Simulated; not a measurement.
# Decaying states in the gap of Mg3CdTe4

A new crystal, Mg3CdTe4: structure, gap and complex bands. It is built by putting Te for S, Mg for Zn in the Zn3CdS4 structure of space group P-43m, with the volume rescaled by atomic radii. The parent structure comes from the Materials Project.

Program: an electronic-structure code. Level of theory: PBEsol DFT, plane waves, PAW files, in the first sound run; inputs show where later runs differ. Results are calculated unless marked as measured.

This is a report of a sequence of runs, with most program output left out.

The structure was built from a prototype and need not be the compound's stable phase.

### 1. The structure

The structure is cubic, space group P-43m (No. 215). The conventional cell has a = 6.147 Å, b = 6.147 Å, c = 6.147 Å, α = 90.00°, β = 90.00°, γ = 90.00°. Nearest to Mg lie 4 Te at 2.62 Å. Cd has 4 Te at 2.80 Å nearest. Nearest to Te lie 3 Mg at 2.62 Å and 1 Cd at 2.80 Å. It derives from Zn3CdS4. Te for S, Mg for Zn in the Zn3CdS4 structure of space group P-43m. Farther neighbours and most contacts between anions are not listed.

### 2. Cell and atoms at rest

The substituted atoms don't fit the parent's cell, so cell and atoms relax together. A small smearing keeps the run stable in case the gap closes on the way.

input.yaml reads:

```yaml
crystal:
  lattice:
    - [6.1466655363, 0.0, 0.0]
    - [0.0, 6.1466655363, 0.0]
    - [0.0, 0.0, 6.1466655363]
  atoms:
    - { symbol: Mg, position: [0.0, 0.5, 0.5] }
    - { symbol: Mg, position: [0.5, 0.0, 0.5] }
    - { symbol: Mg, position: [0.5, 0.5, 0.0] }
    - { symbol: Cd, position: [0.0, 0.0, 0.0] }
    - { symbol: Te, position: [0.26268019, 0.26268019, 0.26268019] }
    - { symbol: Te, position: [0.73731981, 0.73731981, 0.26268019] }
    - { symbol: Te, position: [0.26268019, 0.73731981, 0.73731981] }
    - { symbol: Te, position: [0.73731981, 0.26268019, 0.73731981] }
kpoints:
  mp_grid: { grid: [4, 4, 4] }
scf:
  occupations: { method: gaussian, width: 0.03 }
hamiltonian:
  xc: pbesol
output:
  forces: true
  stress: true
relax:
  f_tol: 0.02
  max_steps: 60
  cell: {}
```

Command:

```bash
> dft run input.yaml --threads 2 --pin off --max-ram 4096MiB --backend cpu --events-out ev --progress --plain --runs-dir out
```

Wall time 9.1 s (2 threads of AMD EPYC 9R45, shared host); peak memory 0.63 GiB.

Step by step:

```tsv
step	energy less that of the first step (eV)	largest force component (eV/Å)	pressure (GPa)	volume (Å³)
1	0.0000	0.5070	7.29	232.23
2	-0.8949	0.1413	0.16	267.89
3	-0.8989	0.0962	-0.40	271.16
4	-0.9107	0.0043	-0.05	268.81
5	-0.9108	0.0001	0.00	268.47
6*	-0.9147	0.0001	-0.01	268.47
```

Relaxation steps marked * repeat the geometry before them on a plane-wave basis chosen anew for their cell, so energy and pressure can jump there.

The run keeps the 24 symmetry operations that it works with, so distortions that break them were not tested.

```tsv
conventional cell, symmetrised	before	after	change
a (Å)	6.147	6.451	+5.0 %
b (Å)	6.147	6.451	+5.0 %
c (Å)	6.147	6.451	+5.0 %
volume (Å³/atom)	29.03	33.56	+15.6 %
```

The atoms that moved most (Å, as changes of fractional coordinates times the final cell):

```tsv
atom	dx	dy	dz	length
Te5	-0.070	-0.070	-0.070	0.121
Te6	0.070	0.070	-0.070	0.121
Te8	0.070	-0.070	0.070	0.121
Te7	-0.070	0.070	0.070	0.121
```

Numbers from this step:

- free energy: -41531.9673 eV
- Fermi energy: 5.962 eV
- pressure: -0.006104 GPa

The largest force component on a free atom ends at 9.7e-5 eV/Å.

### 3. The bulk crystal and its band edges

The energy window and the wavevectors of the next steps follow from the band edges, so these are searched first, off the mesh as well.

input.yaml reads:

```yaml
crystal:
  lattice:
    - [6.4511050656, 0.0, 0.0]
    - [0.0, 6.4511050656, 0.0]
    - [0.0, 0.0, 6.4511050656]
  atoms:
    - { symbol: Mg, position: [0.0, 0.5, 0.5] }
    - { symbol: Mg, position: [0.5, 0.0, 0.5] }
    - { symbol: Mg, position: [0.5, 0.5, 0.0] }
    - { symbol: Cd, position: [0.0, 0.0, 0.0] }
    - { symbol: Te, position: [0.2518676199, 0.2518676199, 0.2518676199] }
    - { symbol: Te, position: [0.7481323801, 0.7481323801, 0.2518676199] }
    - { symbol: Te, position: [0.2518676199, 0.7481323801, 0.7481323801] }
    - { symbol: Te, position: [0.7481323801, 0.2518676199, 0.7481323801] }
kpoints:
  mp_grid: { grid: [4, 4, 4] }
  band_path: { path: [VBM, CBM], npoints: 30 }
scf:
  occupations: { method: fixed }
hamiltonian:
  xc: pbesol
output:
  eigenvalues: true
  write_potential: true
  write_density: true
  volumetric_format: npy
  elf: true
```

The job ended after 15 s (2 threads; peak memory 0.76 GiB).

Numbers from this step:

| Property | Result |
| --- | --- |
| free energy | -41531.9674 eV |
| Fermi energy | 5.056 eV |
| gap on the k-mesh | 1.811 eV |
| gap on path | 1.811 eV, by band count; negative where bands overlap |
| direct gap on path | 1.811 eV |
| edge places on path | 0, 0 1/A along the path |

Levels at VBM (eV): -7.56, -7.56, -7.50, -7.50, -7.50, -3.81, -3.17, -3.17, -1.37, -1.37, -1.37, -1.36, -1.36, -1.36, 0.00, 0.00, 0.00, 1.81, 2.69, 2.69, 2.69, 2.85, 3.54, 3.54, 5.24, 5.24, 5.24.

Electrostatic potential energy in the ac plane at fractional y = 0.000, with atoms of Mg and Cd within 0.2 Å of it. With pseudopotentials it is smooth inside the atoms' cores, unlike the true potential.

Ten even steps from '0' (-31 eV) to '9' (10 eV), each cell a mean:
```
124899999999998631
346899999999999753
678999999999999876
899999999999999998
999999999999999999
999999988889999999
999999875568999999
999999740026899999
999998720005899999
999999730005899999
999999863247899999
999999887778999999
999999999899999999
999999999999999999
788999999999999988
457899999999999864
225899999999999742
024799999999998631
```
Columns run along a (6.5 Å; values clipped at the 3rd and 97th percentile), rows up along c (6.5 Å). Atoms in or near the plane, at fractional coordinates: Mg at (0.50, 0.50), Cd at (0.00, 0.00).

ELF in the ac plane at fractional y = 0.000, with atoms of Mg and Cd within 0.2 Å of it. It is the smooth field of the valence electrons, not physical close to the nuclei.

Values, 10 rows by 16 columns, each cell a mean:
```
0.64 0.45 0.24 0.18 0.17 0.11 0.05 0.02 0.02 0.03 0.08 0.15 0.18 0.19 0.35 0.57
0.24 0.20 0.23 0.35 0.42 0.37 0.23 0.09 0.06 0.15 0.31 0.41 0.40 0.28 0.20 0.22
0.12 0.18 0.35 0.51 0.59 0.59 0.43 0.19 0.14 0.30 0.53 0.60 0.56 0.43 0.25 0.14
0.04 0.09 0.23 0.39 0.51 0.47 0.20 0.12 0.13 0.13 0.35 0.53 0.46 0.31 0.15 0.05
0.01 0.02 0.06 0.12 0.19 0.11 0.18 0.36 0.33 0.32 0.08 0.18 0.16 0.09 0.04 0.01
0.01 0.03 0.09 0.18 0.27 0.18 0.13 0.32 0.33 0.24 0.10 0.26 0.23 0.13 0.06 0.02
0.06 0.12 0.29 0.46 0.58 0.57 0.32 0.12 0.09 0.19 0.47 0.60 0.53 0.38 0.19 0.07
0.14 0.19 0.33 0.49 0.56 0.54 0.38 0.17 0.13 0.27 0.48 0.57 0.54 0.41 0.24 0.16
0.33 0.25 0.20 0.28 0.34 0.28 0.16 0.06 0.04 0.10 0.23 0.32 0.32 0.23 0.22 0.30
0.76 0.53 0.27 0.17 0.14 0.08 0.03 0.01 0.01 0.02 0.05 0.11 0.16 0.19 0.40 0.67
```
Columns run along a (6.5 Å), rows up along c (6.5 Å). Atoms in or near the plane, at fractional coordinates: Mg at (0.50, 0.50), Cd at (0.00, 0.00).

Valence density in the ac plane at fractional y = 0.000, with atoms of Mg and Cd within 0.2 Å of it. It is the smooth field of the valence electrons, not physical close to the nuclei.

Ten steps, logarithmic in the rise over the least value, from '_' (0 e/Å³) to '@' (23 e/Å³), each cell a mean:
```
@@##==..______________________::**%%
**++::..______________________..--**
--::..________________________....::
..__________________________________
____________________________________
____________________________________
________________......______________
______________::**##++..____________
______________==@@@@##..____________
______________--%%@@**..____________
______________..--==::______________
____________________________________
____________________________________
____________________________________
......__________________________....
++--::..______________________..::==
%%**--..______________________::++##
@@%%++..____________________..--**@@
```
Columns run along a (6.5 Å), rows up along c (6.5 Å). Atoms in or near the plane, at fractional coordinates: Mg at (0.50, 0.50), Cd at (0.00, 0.00).

The searched edges give 1.81 eV, as on the mesh.

### 4. Decaying states in the gap

This step: PBEsol DFT, plane waves, PAW files; complex bands by layer matching along the plane's normal.

The same crystal is laid in a cell whose first two vectors span the (001) plane (indices of the standard conventional cell, whose axes can be ordered otherwise than in the bulk input). At fixed energy and wavevector in the plane the solver finds all kz, real and complex. A few wavevectors are listed, (0, 0) and (0.5, 0) in units of the plane's reciprocal vectors; the slowest state needn't be among them.

input.yaml, as its differences from that of step 3:

```diff
@@ -2,5 +2,5 @@
   lattice:
-    - [6.4511050656, 0.0, 0.0]
-    - [0.0, 6.4511050656, 0.0]
-    - [0.0, 0.0, 6.4511050656]
+    - [6.451105066, 0.0, 0.0]
+    - [0.0, 6.451105066, 0.0]
+    - [0.0, 0.0, 6.451105066]
   atoms:
@@ -16,3 +16,2 @@
   mp_grid: { grid: [4, 4, 4] }
-  band_path: { path: [VBM, CBM], npoints: 30 }
 scf:
@@ -23,5 +22,6 @@
   eigenvalues: true
-  write_potential: true
-  write_density: true
-  volumetric_format: npy
-  elf: true
+  transmission:
+    leads: [[0, 0]]
+    kpoints: [[0.0, 0.0], [0.5, 0.0]]
+    e_range: [-1.0, 2.81]
+    de: 0.1
```

Elapsed: 25 s, on 2 threads; peak memory 1.6 GiB.

This step gave:

```yaml
level_to_which_the_leads_are_filled: 0.9057 eV from the Fermi level
decay_constant_at_the_filling_level_zone_centre: 0.1333 Å⁻¹
decay_constant_at_the_filling_level_slowest_listed_point: 0.1333 Å⁻¹
```

K parallel (0, 0); values up to 1.5 1/Å, a degenerate pair printed once or twice; energies at which all values exceed this have no row. Table of Im kz of the slowest decaying states by energy, zero at the highest filled level on the SCF mesh:

```tsv
energy (eV)	decay 1 (Å⁻¹)	decay 2 (Å⁻¹)	decay 3 (Å⁻¹)	decay 4 (Å⁻¹)
-1.00	0.200	0.227	0.262	0.750
-0.70	0.0174	0.250	0.284	0.311
-0.50	0.271	0.309	0.328	0.698
-0.20	0.292	0.335	0.342	0.665
0.00	6.8e-4	0.00205	0.00207	0.300
0.10	0.0624	0.140	0.303	0.345
0.40	0.112	0.264	0.308	0.340
0.60	0.126	0.308	0.322	0.360
0.90	0.133	0.302	0.338	0.358
1.20	0.125	0.292	0.311	0.351
1.40	0.111	0.282	0.294	0.345
1.70	0.0635	0.262	0.264	0.331
2.00	0.225	0.235	0.312	0.336
2.30	0.172	0.198	0.253	0.287
2.50	0.121	0.169	0.268	0.418
2.80	0.0654	0.231	0.389	0.412
```

K parallel (0, 0). Table of Re kz of states that move upwards by energy, zero at the highest filled level on the SCF mesh:

```tsv
energy (eV)	channel 1 (Å⁻¹)	channel 2 (Å⁻¹)	channel 3 (Å⁻¹)	channel 4 (Å⁻¹)
-1.00	-0.268	0.386	0.386	-
-0.70	-0.208	-	-	-
-0.50	-0.364	-0.364	-0.167	-
-0.20	-0.212	-0.212	-0.0969	-
0.00	-	-	-	-
0.10	-	-	-	-
0.40	-	-	-	-
0.60	-	-	-	-
0.90	-	-	-	-
1.20	-	-	-	-
1.40	-	-	-	-
1.70	-	-	-	-
2.00	0.0901	-	-	-
2.30	0.157	-	-	-
2.50	0.197	-	-	-
2.80	0.0974	0.0974	0.140	0.261
```

K parallel (0.5, 0); values up to 1.5 1/Å, a degenerate pair printed once or twice; energies at which all values exceed this have no row. Table of Im kz of the slowest decaying states by energy, zero at the highest filled level on the SCF mesh:

```tsv
energy (eV)	decay 1 (Å⁻¹)	decay 2 (Å⁻¹)	decay 3 (Å⁻¹)	decay 4 (Å⁻¹)
-1.00	0.121	0.198	0.784	0.901
-0.80	0.0275	0.117	0.754	0.870
-0.70	0.0429	0.146	0.739	0.854
-0.50	0.0113	0.0692	0.159	0.217
-0.40	0.0713	0.135	0.191	0.239
-0.20	0.196	0.225	0.237	0.274
-0.10	0.229	0.254	0.254	0.287
0.00	0.256	0.268	0.278	0.299
0.10	0.278	0.280	0.298	0.308
0.20	0.291	0.296	0.315	0.317
0.40	0.307	0.326	0.329	0.343
0.50	0.314	0.334	0.338	0.353
0.70	0.324	0.341	0.358	0.371
0.80	0.327	0.344	0.365	0.377
1.00	0.332	0.346	0.373	0.377
1.10	0.334	0.347	0.376	0.381
1.30	0.334	0.345	0.383	0.384
1.40	0.334	0.343	0.379	0.395
1.60	0.330	0.338	0.379	0.395
1.70	0.328	0.335	0.383	0.389
1.90	0.321	0.326	0.381	0.389
2.00	0.317	0.320	0.378	0.386
2.20	0.306	0.308	0.368	0.377
2.30	0.300	0.300	0.363	0.372
2.50	0.283	0.285	0.349	0.360
2.60	0.273	0.276	0.340	0.353
2.80	0.250	0.256	0.321	0.337
```

At the listed wavevectors the last open channel is at -0.10 eV and the next at +1.90 eV on the grid. At +0.90 eV, the grid energy nearest the filling level (the middle of the gap on the SCF mesh), the slowest state at the listed wavevectors decays with κ = 0.133 Å⁻¹, its amplitude falling by e over 7.5 Å. Through 1 nm of this crystal that state's transmission falls by exp(−2 × 0.133 Å⁻¹ × 10 Å) = 0.070.

### 5. Decay over the two-dimensional zone

The listed points could miss the slowest state, so one energy near mid-gap is solved on a mesh of 8×8.

input.yaml, as its differences from that of step 4:

```diff
@@ -22,6 +22,2 @@
   eigenvalues: true
-  transmission:
-    leads: [[0, 0]]
-    kpoints: [[0.0, 0.0], [0.5, 0.0]]
-    e_range: [-1.0, 2.81]
-    de: 0.1
+  transmission: { leads: [[0, 0]], kmesh: [8, 8], e_range: [0.91, 0.92], de: 0.05 }
```

Elapsed: 35 s, on 2 threads; peak memory 1.7 GiB; 70 s of CPU time.

This step gave:

| Quantity | Value |
| --- | --- |
| least decay constant on the mesh | 0.1333 Å⁻¹ |

Slowest decay constant (1/Å; 0 where a channel is open) over k1 and k2. At 0.9100 eV from the Fermi level.

Values, 8 rows by 8 columns:
```
0.250 0.242 0.266 0.312 0.326 0.312 0.266 0.242
0.325 0.266 0.250 0.267 0.283 0.267 0.250 0.266
0.370 0.312 0.267 0.250 0.263 0.250 0.267 0.312
0.331 0.326 0.283 0.263 0.133 0.263 0.283 0.326
0.370 0.312 0.267 0.250 0.263 0.250 0.267 0.312
0.325 0.266 0.250 0.267 0.283 0.267 0.250 0.266
0.250 0.242 0.266 0.312 0.326 0.312 0.266 0.242
0.191 0.250 0.325 0.370 0.331 0.370 0.325 0.250
```
Columns: k1 (b1) from -0.5 to 0.375; rows upwards: k2 (b2) from -0.5 to 0.375.

The least value on the mesh is 0.133 Å⁻¹ at +0.91 eV. At that energy the listed points give about 0.133 Å⁻¹ by interpolation, so the mesh holds no clearly slower state.

### 6. Band edges at another level

This step: PBE DFT, plane waves, PAW files.

The edges again with PBE, at the same atoms.

input.yaml, as its differences from that of step 5:

```diff
@@ -2,5 +2,5 @@
   lattice:
-    - [6.451105066, 0.0, 0.0]
-    - [0.0, 6.451105066, 0.0]
-    - [0.0, 0.0, 6.451105066]
+    - [6.4511050656, 0.0, 0.0]
+    - [0.0, 6.4511050656, 0.0]
+    - [0.0, 0.0, 6.4511050656]
   atoms:
@@ -16,2 +16,3 @@
   mp_grid: { grid: [4, 4, 4] }
+  band_path: { path: [VBM, CBM], npoints: 30 }
 scf:
@@ -19,5 +20,4 @@
 hamiltonian:
-  xc: pbesol
+  xc: pbe
 output:
   eigenvalues: true
-  transmission: { leads: [[0, 0]], kmesh: [8, 8], e_range: [0.91, 0.92], de: 0.05 }
```

The job ended after 15 s (2 threads; peak memory 0.73 GiB; 28 s of CPU time).

This step gave:

| Quantity | Value |
| --- | --- |
| free energy | -41951.8435 eV |
| Fermi energy | 5.167 eV |
| gap on the k-mesh | 1.925 eV |
| gap on path | 1.925 eV, by band count; negative where bands overlap |
| direct gap on path | 1.925 eV |

Levels at VBM (eV): -7.59, -7.59, -7.53, -7.53, -7.53, -3.77, -3.16, -3.16, -1.36, -1.36, -1.36, -1.35, -1.35, -1.35, 0.00, 0.00, 0.00, 1.93, 2.81, 2.81, 2.81, 2.93, 3.59, 3.59, 5.28, 5.28, 5.28.

The searched edges give 1.92 eV, as on the mesh.

For the gap on path, step 3 gave 1.81 eV; this run, with PBE, gives 1.92 eV.

### 7. Complex bands at another level

This step: PBE DFT, plane waves, PAW files; complex bands by layer matching along the plane's normal.

The complex bands at that level, over its own gap, at (0, 0) and (0.5, 0).

input.yaml, as its differences from that of step 6:

```diff
@@ -2,5 +2,5 @@
   lattice:
-    - [6.4511050656, 0.0, 0.0]
-    - [0.0, 6.4511050656, 0.0]
-    - [0.0, 0.0, 6.4511050656]
+    - [6.451105066, 0.0, 0.0]
+    - [0.0, 6.451105066, 0.0]
+    - [0.0, 0.0, 6.451105066]
   atoms:
@@ -16,3 +16,2 @@
   mp_grid: { grid: [4, 4, 4] }
-  band_path: { path: [VBM, CBM], npoints: 30 }
 scf:
@@ -23 +22,6 @@
   eigenvalues: true
+  transmission:
+    leads: [[0, 0]]
+    kpoints: [[0.0, 0.0], [0.5, 0.0]]
+    e_range: [-1.0, 2.92]
+    de: 0.1
```

Wall time 25 s (2 threads); peak memory 1.6 GiB.

Numbers from this step:

```
level to which the leads are filled                       : 0.9625 eV from the Fermi level
decay constant at the filling level, zone centre          : 0.1409 Å⁻¹
decay constant at the filling level, slowest listed point : 0.1409 Å⁻¹
```

K parallel (0, 0); values up to 1.5 1/Å, a degenerate pair printed once or twice; energies at which all values exceed this have no row. Im kz of the slowest decaying states against energy, zero at the highest filled level on the SCF mesh:

```tsv
energy (eV)	decay 1 (Å⁻¹)	decay 2 (Å⁻¹)	decay 3 (Å⁻¹)	decay 4 (Å⁻¹)
-1.00	0.198	0.228	0.265	0.767
-0.80	0.0427	0.236	0.270	0.303
-0.60	0.262	0.300	0.327	0.726
-0.40	0.281	0.322	0.342	0.705
-0.20	0.294	0.338	0.350	0.683
0.00	4.0e-4	0.00183	0.00185	0.304
0.20	0.0880	0.195	0.309	0.354
0.40	0.116	0.265	0.312	0.350
0.60	0.132	0.312	0.316	0.339
0.80	0.140	0.310	0.341	0.363
1.00	0.141	0.305	0.348	0.361
1.10	0.139	0.302	0.333	0.359
1.30	0.131	0.294	0.316	0.353
1.50	0.116	0.283	0.299	0.346
1.70	0.09	0.270	0.280	0.336
1.90	0.0317	0.254	0.257	0.325
2.10	0.230	0.234	0.311	0.345
2.30	0.198	0.210	0.293	0.295
2.50	0.156	0.179	0.228	0.275
2.70	0.0925	0.134	0.253	0.418
2.90	0.0501	0.226	0.376	0.412
```

K parallel (0, 0). Table of Re kz of states that move upwards by energy, zero at the highest filled level on the SCF mesh:

```tsv
energy (eV)	channel 1 (Å⁻¹)	channel 2 (Å⁻¹)	channel 3 (Å⁻¹)	channel 4 (Å⁻¹)
-1.00	-0.272	0.381	0.381	-
-0.70	-0.212	-	-	-
-0.40	-0.318	-0.318	-0.148	-
-0.20	-0.213	-0.213	-0.0993	-
0.00	-	-	-	-
0.10	-	-	-	-
0.40	-	-	-	-
0.70	-	-	-	-
1.00	-	-	-	-
1.20	-	-	-	-
1.50	-	-	-	-
1.80	-	-	-	-
2.10	0.0888	-	-	-
2.30	0.137	-	-	-
2.60	0.199	-	-	-
2.90	0.0891	0.0891	0.130	0.264
```

K parallel (0.5, 0); values up to 1.5 1/Å, a degenerate pair printed once or twice; energies at which all values exceed this have no row. The Im kz of the slowest decaying states by energy, zero at the highest filled level on the SCF mesh:

```tsv
energy (eV)	decay 1 (Å⁻¹)	decay 2 (Å⁻¹)	decay 3 (Å⁻¹)	decay 4 (Å⁻¹)
-1.00	0.123	0.199	0.795	0.912
-0.80	0.0275	0.118	0.765	0.881
-0.60	0.0600	0.110	0.187	0.734
-0.40	0.0678	0.133	0.191	0.240
-0.20	0.196	0.225	0.237	0.276
0.00	0.257	0.270	0.279	0.301
0.20	0.293	0.298	0.317	0.320
0.40	0.310	0.329	0.333	0.345
0.60	0.322	0.342	0.352	0.366
0.80	0.331	0.348	0.369	0.381
1.00	0.336	0.351	0.379	0.381
1.10	0.338	0.351	0.381	0.385
1.30	0.339	0.350	0.388	0.391
1.50	0.337	0.347	0.384	0.401
1.70	0.333	0.341	0.385	0.398
1.90	0.327	0.332	0.388	0.395
2.10	0.318	0.322	0.380	0.388
2.30	0.307	0.308	0.370	0.379
2.50	0.292	0.293	0.357	0.368
2.70	0.272	0.276	0.341	0.354
2.90	0.247	0.256	0.320	0.337
```

At the listed wavevectors the last open channel is at -0.10 eV and the next at +2.00 eV on the grid. At +1.00 eV, the grid energy nearest the filling level (the middle of the gap on the SCF mesh), the slowest state at the listed wavevectors decays with κ = 0.141 Å⁻¹, its amplitude falling by e over 7.1 Å; the first such run, plane (001), gave 0.133 Å⁻¹.

### 8. What came out

* band gap: 1.81 eV
* least decay constant at mid-gap, normal to (001): 0.133 Å⁻¹
* least decay constant on a mesh, normal to (001): 0.133 Å⁻¹
* least decay constant, PBE: 0.141 Å⁻¹

With PBEsol, the slowest decay at the wavevectors tried is κ = 0.133 Å⁻¹, normal to (001). Through such a film the transmission near mid-gap falls as exp(−2κd), a factor of ten every 8.6 Å. A free electron under a barrier of half the gap would need a mass of 0.075 mₑ to decay at this rate. With PBE the gap goes from 1.81 to 1.93 eV and the decay constant, over the first 2 listed wavevectors, from 0.133 to 0.141 Å⁻¹. The compound is made up by substitution; its stability against other phases and against distortions of the cell's symmetry was not tested. A semilocal functional narrows gaps, while spin-orbit coupling, left out here, narrows them in compounds of heavy elements, so the error in κ can go either way.

[Logs are printed without paths, hosts, clocks, repeated set-up lines and the standing remarks that a program may print on its own settings, such as how far it seeks lower states.]

[Hosts, paths, dates, database ids (printed as entryN), source tags and the programs' standing remarks are cut or masked in the printed files.]

[New means built here by substitution; the compound itself may be known and measured.]
